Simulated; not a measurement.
Entries from a set of simulations; values are calculated unless marked as measured.

```
The 3-layer 1T-PtSe2 (AA) between two gates
1.0
     3.74771    0.00000    0.00000
    -1.87386    3.24561    0.00000
     0.00000    0.00000   55.41132
Se Pt
6 3
Direct
  0.66667 0.33333 0.38801
  0.33333 0.66667 0.43487
  0.66667 0.33333 0.47668
  0.33333 0.66667 0.52332
  0.66667 0.33333 0.56513
  0.33333 0.66667 0.61199
  0.00000 0.00000 0.41174
  0.00000 0.00000 0.50000
  0.00000 0.00000 0.58826
# method: plane-wave DFT, PBE-D3(BJ), built-in PAW (and 2 further levels or steps)
# program: unnamed code
# settings of one run: cutoff 420 eV, 24×24×1 k-mesh, Fermi-Dirac occupations, smearing width 0.02585 eV, 3 layers, stack 3-layer 1T-PtSe2 (AA), gates two, opposite, displacement field 0, PAW set soft 2, distance from the layer to a gate 5 Å
# cost: 9 runs, 42 min in all on 4 threads of Arm Neoverse V1, shared host (the runs of this entry)
# notes: The program’s warnings: xc potential rough in thin density. The main runs have no spin polarisation; a magnetic state could lie lower and would change these results. Spin-orbit coupling is left out, which matters for the bands of elements this heavy.
# gap with uncharged gates: none
# electrostatic distance between the gates: 8.06 Å
# geometric distance between the gates: 22.4 Å
# gap at 3.62 V/nm: none
```

[Logs are printed without paths, hosts, clocks, repeated set-up lines and the standing remarks that a program may print on its own settings, such as how far it seeks lower states.]

[Hosts, paths, dates, database ids (printed as entryN), source tags and the programs' standing remarks are cut or masked in the printed files.]

[Maps of the electrostatic potential energy from the program leave out the sawtooth potential of an applied field or a dipole correction, so their vacuum need not be flat; planar profiles and work functions include it.]
